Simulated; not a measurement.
# 1T-FeI2 monolayer in a perpendicular field

What dipole does a perpendicular field induce in the 1T-FeI2 monolayer? A positive field points along +c.

Method: plane-wave DFT, PBE-D3(BJ), built-in PAW.

### 1. The structure

The cell holds 3 atoms: 2 I and 1 Fe. Its edges and angles: a = 3.708 Å, b = 3.708 Å, c = 37.371 Å, α = 90.0°, β = 90.0°, γ = 120.0°. Vacuum lies along c.

Coordinates:

```cif
data_structure
_symmetry_space_group_name_H-M 'P 1'
_symmetry_Int_Tables_number 1
_cell_length_a 3.7080
_cell_length_b 3.7080
_cell_length_c 37.3711
_cell_angle_alpha 90.000
_cell_angle_beta 90.000
_cell_angle_gamma 120.000
_cell_volume 444.98
loop_
_atom_site_label
_atom_site_type_symbol
_atom_site_fract_x
_atom_site_fract_y
_atom_site_fract_z
_atom_site_occupancy
I1 I 0.66667 0.33333 0.45757 1
Fe2 Fe 0.00000 0.00000 0.50000 1
I3 I 0.33333 0.66667 0.54243 1
```

### 2. Relaxation

The starting cell is a guess, so the in-plane lattice and the atoms are relaxed first, with the slab cut off from its images along the normal.

Input file input.yaml:

```yaml
crystal:
  lattice:
    - [3.707964, 0.0, 0.0]
    - [-1.853982, 3.2111910203, 0.0]
    - [0.0, 0.0, 37.3710547087]
  atoms:
    - { symbol: I, position: [0.6666666667, 0.3333333333, 0.4575733849] }
    - { symbol: Fe, position: [0.0, 0.0, 0.5], spin: 4.0 }
    - { symbol: I, position: [0.3333333333, 0.6666666667, 0.5424266151] }
  periodic: [true, true, false]
magnetization:
  spin_polarized: true
kpoints:
  mp_grid: { grid: [12, 12, 1] }
hamiltonian:
  xc: pbe
  dispersion: d3bj
scf:
  occupations: { method: fermi_dirac, width: 0.05 }
  convergence: { dr2_threshold: 1.0e-09 }
relax:
  f_tol: 0.004
  max_steps: 90
  cell: {}
output:
  write_potential: true
  write_density: true
  volumetric_format: npy
```

Launch:

```console
$ dft run input.yaml --threads 4 --pin off --max-ram 6144MiB --backend cpu --events-out ev --progress --plain --runs-dir out
```

Numbers of over 12 decimals in the logs are rounded to 6 here.

The program printed:

```text
Warning: relax.cell: scf.convergence.dr2_threshold = 1e-9 eV is looser than the 1.72933904621e-10 eV advised for a relaxation that steers and ends on the stress (1e-10 eV for each atom of the cell: 3, times the square of relax.cell.stress_2d_tol = 0.05 N/m over 13.2 Å (the atoms' height at the walk's start and 5 Å past either face), 3.796e-2 GPa, over a crystal's default 0.05). What an SCF threshold leaves in a stress goes as its square root, and in the free energy as the threshold itself, and one threshold admits the most on a small cell: [figures from the program's tests cut] Set scf.convergence.dr2_threshold to 1.72933904621e-10 eV or tighter. [rest of the remark cut]
Engine: dft, x86_64-unknown-linux-gnu
Pseudopotentials: kind: paw
Pseudopotential: I, paw, valence charge 17, recommended cutoff 420 eV (normal), I.paw
Pseudopotential: Fe, paw, valence charge 16, recommended cutoff 420 eV (normal), Fe.paw
Functional definition: PBE
  parameter kappa = 0.804
  parameter beta = 0.066725
  exchange = pbe_x(kappa = kappa, mu = beta*pi^2/3)
  correlation = pbe_c(beta = beta)
Crystal: 3 atoms, lattice volume = 444.976 Å³
Basis set: ecut = 420 eV, 8741 PW (Γ), exchange–correlation on 50×50×500 points (8 copies of the dense FFT grid, shifted against one another)
Bands: 33, of which v1, the nominal top of the filled ones, is band 25 counted from 1 (24 counted from 0)
Symmetry: 12 space group operations
Space group: P-3m1 (ITA 164), of the structure as read, at distance tolerance 7.6e-5 Å
Magnetic group: BNS 164.85 (UNI 1315), of the structure as read, at distance tolerance 7.6e-5 Å
k-points: 19 of 144
Non-local potential: I, projectors of the file, l = 0: 2, l = 1: 2, l = 2: 2, l = 3: 2
Non-local potential: Fe, projectors of the file, l = 0: 3, l = 1: 2, l = 2: 3, l = 3: 1
PAW form: soft (Blöchl's): semilocal exchange-correlation on the pseudo side does not see the compensation charge
PAW one-centre angular grid: I, 590 points (default); XC on 64 Gauss nodes
PAW one-centre angular grid: Fe, 590 points (default); XC on 64 Gauss nodes
Initial density: superposition of atomic densities (neutral atoms: chi_scale 0, normalization atom)
Starting moments: Σ|m| = 4 μB on 1 of 3 sites
Initial wavefunctions: pseudopotential atomic-orbital guess
Functional: x = pbe(κ = 0.804, μ = 0.219515), c = pbe(β = 0.066725)
iter 1 solved again at ethr=7.75e-4 eV; its pass at ethr=3.10e-3 eV (dr2=3.87e-1 eV) is discarded
SCF iter   1: F=—  HF=-19506.197413 eV  |F-HF|=—  |Δ(HF+E_count)|=         —  Δρ=6.52e-3 (↑3.81e-3 ↓6.52e-3)  dr2=3.97e-1  dr2_m=5.30e-2  M=3.999 μB ∫|m|=4.017 μB  β_m=0.30  ethr=7.75e-4  ⟨swp⟩=2.2  Hψ=12610  notcnv=0
Mixer restart at iter 1: flushing history
preconditioner: auto → LDOS  [metal: Δε(μ)=0.067 eV  Ē_g=9.705 eV  σ=0.050 eV  W_gap=0.31  n_scr=22 (ndim 8)  ℏωp=8.3 eV  f_vac=0.803  D(μ)=1.83/eV (n_scr^D=10)]
spin=Collinear: LDOS preconditioning applied to the charge; magnetization (m = ρ↑ − ρ↓) channel mixes plain (no charge-response kernel on spin).
SCF iter   2: F=—  HF=-19506.530607 eV  |F-HF|=—  |Δ(HF+E_count)|=   3.33e-1  Δρ=4.12e-3 (↑3.26e-3 ↓4.12e-3)  dr2=6.20e-2  dr2_m=3.42e-2  M=3.999 μB ∫|m|=4.019 μB  β_m=0.41  ethr=7.75e-4  ⟨swp⟩=4.9  Hψ=2768  notcnv=0  defer=24
SCF iter   3: F=—  HF=-19506.855525 eV  |F-HF|=—  |Δ(HF+E_count)|=         —  Δρ=4.86e-3 (↑4.86e-3 ↓3.63e-3)  dr2=1.89e-2  dr2_m=6.47e-2  M=3.898 μB ∫|m|=3.924 μB  β_m=0.41  ethr=1.24e-4  ⟨swp⟩=4.4  Hψ=3170  notcnv=0  defer=70
SCF iter   4: F=—  HF=-19506.929350 eV  |F-HF|=—  |Δ(HF+E_count)|=   7.38e-2  Δρ=3.63e-3 (↑3.63e-3 ↓2.42e-3)  dr2=1.02e-2  dr2_m=3.38e-2  M=3.886 μB ∫|m|=3.914 μB  β_m=0.70  ethr=3.79e-5  ⟨swp⟩=2.9  Hψ=2139  notcnv=0  defer=65
SCF iter   5: F=—  HF=-19506.974014 eV  |F-HF|=—  |Δ(HF+E_count)|=   4.47e-2  Δρ=5.78e-4 (↑4.96e-4 ↓5.78e-4)  dr2=5.45e-4  dr2_m=9.75e-4  M=3.845 μB ∫|m|=3.881 μB  β_m=0.72  ethr=2.05e-5  ⟨swp⟩=3.1  Hψ=2444  notcnv=0  defer=68
SCF iter   6: F=—  HF=-19506.974529 eV  |F-HF|=—  |Δ(HF+E_count)|=   5.15e-4  Δρ=3.26e-4 (↑1.63e-4 ↓3.26e-4)  dr2=6.35e-4  dr2_m=1.04e-4  M=3.840 μB ∫|m|=3.877 μB  β_m=0.82  ethr=1.09e-6  ⟨swp⟩=3.1  Hψ=2970  notcnv=0  defer=68
SCF iter   7: F=—  HF=-19506.974748 eV  |F-HF|=—  |Δ(HF+E_count)|=   2.20e-4  Δρ=2.01e-4 (↑1.23e-4 ↓2.01e-4)  dr2=6.89e-5  dr2_m=6.39e-5  M=3.843 μB ∫|m|=3.880 μB  β_m=0.91  ethr=1.09e-6  ⟨swp⟩=3.2  Hψ=2557  notcnv=0  defer=68
SCF iter   8: F=—  HF=-19506.974932 eV  |F-HF|=—  |Δ(HF+E_count)|=   1.84e-4  Δρ=1.41e-4 (↑1.41e-4 ↓1.41e-4)  dr2=1.80e-4  dr2_m=1.97e-5  M=3.846 μB ∫|m|=3.881 μB  β_m=0.91  ethr=1.38e-7  ⟨swp⟩=3.0  Hψ=2841  notcnv=0  defer=68
SCF iter   9: F=—  HF=-19506.974940 eV  |F-HF|=—  |Δ(HF+E_count)|=   7.52e-6  Δρ=7.79e-5 (↑3.72e-5 ↓7.79e-5)  dr2=4.38e-5  dr2_m=9.15e-6  M=3.845 μB ∫|m|=3.880 μB  β_m=0.85  ethr=1.38e-7  ⟨swp⟩=3.0  Hψ=2574  notcnv=0  defer=68
SCF iter  10: F=—  HF=-19506.974965 eV  |F-HF|=—  |Δ(HF+E_count)|=   2.58e-5  Δρ=2.58e-5 (↑8.53e-6 ↓2.58e-5)  dr2=4.10e-6  dr2_m=5.54e-7  M=3.843 μB ∫|m|=3.879 μB  β_m=0.82  ethr=8.76e-8  ⟨swp⟩=3.0  Hψ=2619  notcnv=0  defer=68
SCF iter  11: F=—  HF=-19506.974966 eV  |F-HF|=—  |Δ(HF+E_count)|=   3.50e-7  Δρ=4.13e-6 (↑2.82e-6 ↓4.13e-6)  dr2=6.46e-8  dr2_m=2.57e-8  M=3.843 μB ∫|m|=3.879 μB  β_m=0.82  ethr=8.19e-9  ⟨swp⟩=3.6  Hψ=2639  notcnv=0  defer=68
SCF iter  12: F=—  HF=-19506.974966 eV  |F-HF|=—  |Δ(HF+E_count)|=   2.63e-8  Δρ=1.47e-6 (↑9.00e-7 ↓1.47e-6)  dr2=4.54e-9  dr2_m=3.65e-9  M=3.843 μB ∫|m|=3.879 μB  β_m=0.89  ethr=1.29e-10  ⟨swp⟩=3.7  Hψ=2799  notcnv=0  defer=68
SCF iter  13: F=—  HF=-19506.974966 eV  |F-HF|=—  |Δ(HF+E_count)|=   1.03e-8  Δρ=4.48e-7 (↑4.44e-7 ↓4.48e-7)  dr2=3.10e-9  dr2_m=1.95e-10  M=3.843 μB ∫|m|=3.879 μB  β_m=0.74  ethr=9.09e-12  ⟨swp⟩=3.9  Hψ=2930  notcnv=0  defer=68
SCF iter  14: F=—  HF=-19506.974966 eV  |F-HF|=—  |Δ(HF+E_count)|=   4.58e-9  Δρ=9.25e-8 (↑9.25e-8 ↓4.94e-8)  dr2=3.91e-11  dr2_m=1.17e-11  M=3.843 μB ∫|m|=3.879 μB  β_m=0.68  ethr=6.20e-12  ⟨swp⟩=3.1  Hψ=2215  notcnv=0  defer=68
SCF iter  15: F=-19506.974966 eV  HF=-19506.974966 eV  |F-HF|=2.91e-11  |Δ(HF+E_count)|=  2.18e-10  Δρ=2.76e-8 (↑2.76e-8 ↓2.51e-8)  dr2=6.41e-13  dr2_m=2.41e-12  M=3.843 μB ∫|m|=3.879 μB  ethr=1.00e-12  ⟨swp⟩=7.8  Hψ=7063  notcnv=0
SCF 1 converged in 15 iterations: F = -19506.974966 eV  dr2 = 6.41e-13
  greatest PAW one-centre occupation: 1.004 electrons in one spin orbital (limit 2), on the Fe atom at site 1 (counted from 0), in its partial waves of l = 1
[...]
relax step  14: F+E_penalty+E_count = -19507.39563555 eV  Δ(F+E_penalty+E_count) = -2.620e-5 eV  max|allowed force component| = 2.452e-3 eV/Å  Δτ_max = 0.0027 Å  P = +0.016 N/m  Ω = 507.965 Å³  energy of the carried Pulay correction = -2.899e-5 eV  fix = [c, alpha, beta]  reactions: c +0.000 N/m  (7 SCF iters, accepted)
iter 1 solved again at ethr=8.95e-7 eV; its pass at ethr=3.10e-3 eV (dr2=4.47e-4 eV) is discarded
SCF iter   1: F=—  HF=-19507.392680 eV  |F-HF|=—  |Δ(HF+E_count)|=         —  Δρ=3.73e-5 (↑3.73e-5 ↓2.68e-5)  dr2=4.33e-7  dr2_m=2.98e-7  M=4.000 μB ∫|m|=4.029 μB  β_m=0.65  ethr=8.95e-7  ⟨swp⟩=5.3  Hψ=14180  notcnv=0
eigensolver tolerance schedule: the retry pair's looser diagonalisation over-reported the residual by 1031.91 of it (diagonalisation noise at 0.42 of the residual, at the tolerance the schedule requests for it); recorded, not acted on — ethr = c·dr2/N_el stays at c = 1.0e-1
preconditioner: auto → LDOS  [metal: Δε(μ)=0.067 eV  Ē_g=8.912 eV  σ=0.050 eV  W_gap=0.29  n_scr=16 (ndim 8)  ℏωp=7.7 eV  f_vac=0.804  D(μ)=2.73/eV (n_scr^D=10)]
spin=Collinear: LDOS preconditioning applied to the charge; magnetization (m = ρ↑ − ρ↓) channel mixes plain (no charge-response kernel on spin).
SCF iter   2: F=—  HF=-19507.394982 eV  |F-HF|=—  |Δ(HF+E_count)|=   2.30e-3  Δρ=1.31e-5 (↑1.31e-5 ↓9.38e-6)  dr2=5.60e-8  dr2_m=3.69e-8  M=4.000 μB ∫|m|=4.029 μB  β_m=0.64  ethr=8.66e-10  ⟨swp⟩=4.6  Hψ=3485  notcnv=0  defer=2
SCF iter   3: F=—  HF=-19507.395657 eV  |F-HF|=—  |Δ(HF+E_count)|=   6.75e-4  Δρ=7.01e-7 (↑7.01e-7 ↓5.66e-7)  dr2=4.15e-9  dr2_m=1.11e-10  M=4.000 μB ∫|m|=4.029 μB  β_m=0.57  ethr=1.12e-10  ⟨swp⟩=4.6  Hψ=3235  notcnv=0  defer=6
iter 4 met the thresholds in force, and the SCF goes on: an eigenvalue changes by 24.16 meV, over its tolerance of 0.06 meV (output.eigenvalues, Limitations)
SCF iter   4: F=-19507.395667 eV  HF=-19507.395667 eV  |F-HF|=4.29e-7  |Δ(HF+E_count)|=   9.82e-6  Δρ=9.82e-8 (↑9.82e-8 ↓9.05e-8)  dr2=4.57e-10  dr2_m=9.96e-12  M=4.000 μB ∫|m|=4.029 μB  β_m=0.58  ethr=2.00e-12  ⟨swp⟩=20.1  Hψ=11147  notcnv=0
iter 5 met the thresholds in force, and the SCF goes on: an eigenvalue changes by 9.73 meV, over its tolerance of 0.05 meV (output.eigenvalues, Limitations)
SCF iter   5: F=-19507.395667 eV  HF=-19507.395667 eV  |F-HF|=7.94e-8  |Δ(HF+E_count)|=   3.50e-7  Δρ=4.46e-8 (↑4.15e-8 ↓4.46e-8)  dr2=5.33e-11  dr2_m=1.87e-12  M=4.000 μB ∫|m|=4.029 μB  β_m=1.00  ethr=1.00e-12  ⟨swp⟩=10.7  Hψ=7002  notcnv=0
Mixer restart at iter 5: flushing history
SCF iter   6: F=-19507.395667 eV  HF=-19507.395667 eV  |F-HF|=4.37e-11  |Δ(HF+E_count)|=   7.96e-8  Δρ=3.58e-8 (↑2.34e-8 ↓3.58e-8)  dr2=4.26e-11  dr2_m=1.12e-12  M=4.000 μB ∫|m|=4.029 μB  ethr=1.00e-12  ⟨swp⟩=10.3  Hψ=7055  notcnv=0
WARN: dispersion: an atom stands within reach of a switch of its C6 between two reference coordination numbers of its element: through that C6 alone, e_disp changes by 0.025 eV or more while the distances to its neighbours run over a stretch of 0.05 Å that contains this geometry (sites counted from 0 in the run's list of atoms or, in a supercell that it derives, in that cell's: here a list of 3) — site 1 (Fe): coordination number 5.312 (about 5.09 to 5.53 with every neighbour 0.05 Å farther or nearer), switch near 5.393 between the references 1.648 (weight 0.99) and 9.138 (weight 0.01), e_disp changing by some 0.12 eV. [rest of the remark cut]
SCF 15 converged in 6 iterations: F = -19507.395667 eV  dr2 = 4.26e-11
relax step  15: F+E_penalty+E_count = -19507.39566736 eV  Δ(F+E_penalty+E_count) = -3.182e-5 eV  max|allowed force component| = 2.447e-3 eV/Å  Δτ_max = 0.0000 Å  P = +0.016 N/m  Ω = 507.965 Å³  fix = [c, alpha, beta]  reactions: c +0.000 N/m  stress off target by 1.56e-2 N/m on what of the cell is left free  SCF on the basis re-selected at this cell (its energy is not comparable with the rows above)  (6 SCF iters)
basis re-selected at this cell: Δ(F+E_penalty+E_count) = -3.182e-5 eV, ΔP = -0.001 N/m vs the last step (what re-selecting the basis moved, of the pressure what is left beyond the Pulay correction that the steps carried, after the strain that the cell walked since its last selection, with what the two solves' SCF thresholds leave and, on support functions, any second-order correction that the steps lacked; it is no m [...]
WARN: The output density's exchange-correlation potential varies sharply where the density is thin. Do not read a vacuum level from v_tot or v_xc, or from such a field of the output density. On a cell that repeats whose density bears no net charge and no dipole along the vacuum's axis use v_es (v_loc + v_h of the components); under efield.dipole_correction with no amplitude use v_es + v_field, which holds any externa [...]
SCF converged after 6 iterations
an eigenvalue changed by more than its tolerance at an iteration that met the thresholds in force, so the SCF went on 2 times, its first undamped step at iteration 5: the last check found none over its tolerance
Magnetization: 3.9999 μB (26.9999 up, 23.0001 down)
Absolute magnetization: 4.0299 μB (∫|ρ↑−ρ↓|, with the PAW one-centre terms)
Spin contamination: 0.0193 ħ² per cell (⟨S²⟩ above its minimum at these occupations)
Per-site moments (μB) at R_I (Å): [(0.162206, 1.158697), (3.428542, 1.158697), (0.162206, 1.158697)]
Free energy (F): -19507.395667 eV
Harris-Foulkes:  -19507.395667 eV  (|F-HF|=4.37e-11)
Internal energy: -19507.372020 eV  (E = F + TS)
E sigma→0 (E₀):  -19507.383844 eV
Entropy (-TS):   -0.023647 eV (-7.882 meV/atom)
Fermi energy:    -4.884800 eV
--- Per-component energies (eV) ---
  E_band       = -1746.645191
  E_kinetic    = 718.973691
  E_local      = -134619.062978  (includes V_loc(G=0)·N_el)
  E_nonlocal   = 48.757926
  E_hartree    = 66824.127756
  E_xc         = -369.736034
  E_vxc        = -403.233149  (∫ρ·V_xc dr)
  E_paw        = -11004.422067  (= ΣΔE_a)
  E_vpaw       = -1140.338041  (= ΣTr[D̂ρ^β])
  E_aug_tail   = 0.000822  (compensation charges beyond the density's cutoff)
  E_ewald      = 58894.805979
  E_disp       = -0.817114  (pairwise vdW)
  E_smearing   = -0.023647  (= −TS)
  E_closure    = 0.000000  (closes the sum)
  Σ components = -19507.395667   (vs F -19507.395667, Δ=0.00e0)
--- Forces (eV/Å), atoms counted from 1 ---
  atom   1  I     -0.00000000    -0.00000000    -0.00244739
  atom   2  Fe     0.00000000     0.00000000     0.00000000
  atom   3  I      0.00000000     0.00000000     0.00244739
  max |Σ_I F_I| component: 2.31e-18 eV/Å
--- 2D stress c σ (N/m, compression-positive) ---
        0.015636      -0.000000       0.000000
       -0.000000       0.015636      -0.000000
        0.000000      -0.000000       0.000000
  P = ½ c Tr σ = 0.0156 N/m
--- Band table (eV; the first three rows and the last of 38) ---
  k-point 0 ↑: bands = [... 21 lower, -7.8638, -7.1374, -6.0746, -6.0746, -5.2085, -5.2085, -1.7378, -0.8351, ... 4 higher]
  k-point 1 ↑: bands = [... 21 lower, -7.8753, -7.0594, -6.3689, -6.1439, -5.5027, -5.2487, -1.4826, -0.4852, ... 4 higher]
  k-point 2 ↑: bands = [... 21 lower, -7.8905, -6.9512, -6.8834, -6.3471, -6.0603, -5.3305, -1.0412, -0.4919, ... 4 higher]
  k-point 18 ↓: bands = [... 21 lower, -7.4724, -4.7261, -4.7261, -4.5563, -3.7392, -3.7392, -0.9443, 0.8159, ... 4 higher]
  the weakly bound empty levels are not read free of the cell's end (no_gap_told)
--- Relaxed structure (13 steps of the walk, 11 accepted, 2 SCFs on fresh bases) ---
  F+E_penalty+E_count = -19507.39566736 eV   max|allowed force component| = 2.447e-3 eV/Å   (the final SCF, on the basis selected at the relaxed cell)
  cell:  # Å, volume = 507.9648 Å³
    - [3.961720, 0, 0]
    - [-1.980860, 3.430950, 0]
    - [0, 0, 37.3710547087]
  atoms:
    - { symbol: I, position: [0.666667, 0.333333, 0.456370] }
    - { symbol: Fe, position: [0, 0, 0.500000] }
    - { symbol: I, position: [0.333333, 0.666667, 0.543630] }
```

Wall time 2 min (4 threads of Intel Xeon Platinum 8488C (Sapphire Rapids), shared host); peak memory 1.3 GiB.

The steps of the relaxation:

| step | energy less that of the first step (eV) | largest force component (eV/Å) | volume (Å³) |
| --- | --- | --- | --- |
| 1 | 0.0000 | 0.9853 | 444.98 |
| 2 | -0.2930 | 0.2386 | 462.38 |
| 3 | -0.3883 | 0.4033 | 493.52 |
| 4 | -0.3374 | 2.2788 | 514.49 |
| 5 | -0.4097 | 0.2236 | 509.24 |
| 6 | -0.4123 | 0.1656 | 511.23 |
| 7 | -0.4161 | 0.0329 | 510.97 |
| 8 | -0.4155 | 0.2358 | 505.87 |
| 9 | -0.4169 | 0.0341 | 508.54 |
| 10 | -0.4171 | 0.0559 | 506.92 |
| 11 | -0.4172 | 0.0064 | 507.21 |
| 12 | -0.4172 | 0.0010 | 507.06 |
| 13* | -0.4206 | 0.0017 | 507.06 |
| 14 | -0.4207 | 0.0025 | 507.96 |
| 15* | -0.4207 | 0.0024 | 507.96 |

Relaxation steps marked * repeat the geometry before them on a plane-wave basis chosen anew for their cell, so energy and pressure can jump there. Relaxation steps 4, 8 were tried and not accepted.

The run keeps the 12 symmetry operations that it works with, so distortions that break them were not tested.

| cell as run | before | after | change |
| --- | --- | --- | --- |
| a (Å) | 3.708 | 3.962 | +6.8 % |
| b (Å) | 3.708 | 3.962 | +6.8 % |

The atoms that moved most (Å, along periodic axes as changes of fractional coordinates times the final cell, across vacuum about the mean position):

| atom | dx | dy | dz | length |
| --- | --- | --- | --- | --- |
| I1 | 0.000 | 0.000 | -0.045 | 0.045 |
| I3 | 0.000 | 0.000 | 0.045 | 0.045 |

The relaxed structure:

```xyz
3
Lattice="3.9617 0.0000 0.0000 -1.9809 3.4310 0.0000 0.0000 0.0000 37.3711" Properties=species:S:1:pos:R:3
I     1.9809    1.1437   17.0550
Fe    0.0000    0.0000   18.6855
I     0.0000    2.2873   20.3160
```

Numbers from this step:

| Quantity | Value |
| --- | --- |
| energy at zero smearing | -19507.3838 eV |
| total moment | 4.000 μB |
| site moments | 0.1622, 3.429, 0.1622 μB |

Site moment by atom:

| atom | site moment (μB) |
| --- | --- |
| I1 | 0.16 |
| Fe2 | 3.43 |
| I3 | 0.16 |

The lattice constant a goes from 3.708 to 3.962 Å.

(Continued in part 2 of 2.)

[Logs are printed without paths, hosts, clocks, repeated set-up lines and the standing remarks that a program may print on its own settings, such as how far it seeks lower states.]

[Hosts, paths, dates, database ids (printed as entryN), source tags and the programs' standing remarks are cut or masked in the printed files.]

[Maps of the electrostatic potential energy from the program leave out the sawtooth potential of an applied field or a dipole correction, so their vacuum need not be flat; planar profiles and work functions include it.]
